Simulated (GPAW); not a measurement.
## Zr chain with one bond drawn out by 1.4 Å: current against bias, fitted and tested on a withheld row

System: Zr chain with one bond drawn out by 1.4 Å, 12 Zr in the cell. Cell as run: a = 9.000, b = 9.000, c = 32.600 Å, angles 90.0, 90.0, 90.0°, 12 atoms.

Method: GPAW LCAO, PAW setups; Landauer transmission from Green's functions with principal layers (ASE), zero bias; GPAW LCAO, PAW setups; Landauer transmission from Green's functions with principal layers (ASE), zero bias (GPAW 26.7.0). Settings shared by all rows: DZP basis, PBE, grid spacing 0.2 Å, smearing width 0.1 eV, energies (-2, 2, 0.05) eV, broadening 0.0001 eV, 1×1×3 SCF mesh, 11 k-points along the leads, period 10.4 Å, temperature 77 K, stretch 1.4 Å. The geometry was built from estimated bond lengths and not relaxed, so the numbers describe this model structure. The run had no spin polarisation, so a magnetic state, which chains and small molecules with open shells often have, wasn't tested. The currents use the zero-bias T(E) throughout, which holds only while the bias is small against the distance to the nearest feature.

Current through one cell, from the zero-bias transmission. not self-consistent under bias; the bias window is split evenly.

The table, with one value held back:

```
bias (V)  current (μA)
     0.1           9.9
     0.2          20.3
     0.5          52.9
       1         104.6
     1.5             ?
       2         196.4
```

Q: Choose a law, fit it, and give the withheld current (bias = 1.5 V).

**Law.** With a transmission fixed at zero bias and a window split evenly, the current is odd in the bias: the first term is the conductance and the next ones follow the change of the transmission across the window. In symbols, I = c1 V + c3 V³ + c5 V⁵, with current in μA.

**Fit.** Least squares on 5 rows gives c1 = 104.69, c3 = 0.51628 and c5 = -0.53476.

```
bias (V)  computed     fit  computed − fit
     0.1       9.9   10.47           -0.57
     0.2      20.3   20.94           -0.64
     0.5      52.9   52.39            0.51
       1     104.6  104.67           -0.07
       2     196.4  196.40            0.00
```

In this fit the linear term is a conductance of 1.35 G₀ (G₀ = 77.48 μS).

**Prediction.** At bias = 1.5 V the law predicts 154.72 μA. The computed value is 151.9 μA, 2.82 below the prediction (1.8 % of it). The row lies between fitted rows, so this is an interpolation. The miss is 6.3 times the rms residual of the fit, 0.45.

So the prediction fails: the law follows the fitted rows but not this one.

Measured cost: 1.9 min on 2 threads of Intel Xeon Platinum 8559C (Emerald Rapids), shared host (GPAW, transmission, PBE, LCAO, Zr, 12 atoms, k-mesh 1×1×3, basis dzp, transverse mesh 1×1).

[Logs are printed without paths, hosts, clocks, repeated set-up lines and the standing remarks that a program may print on its own settings, such as how far it seeks lower states.]

[Hosts, paths, dates, database ids (printed as entryN), source tags and the programs' standing remarks are cut or masked in the printed files.]
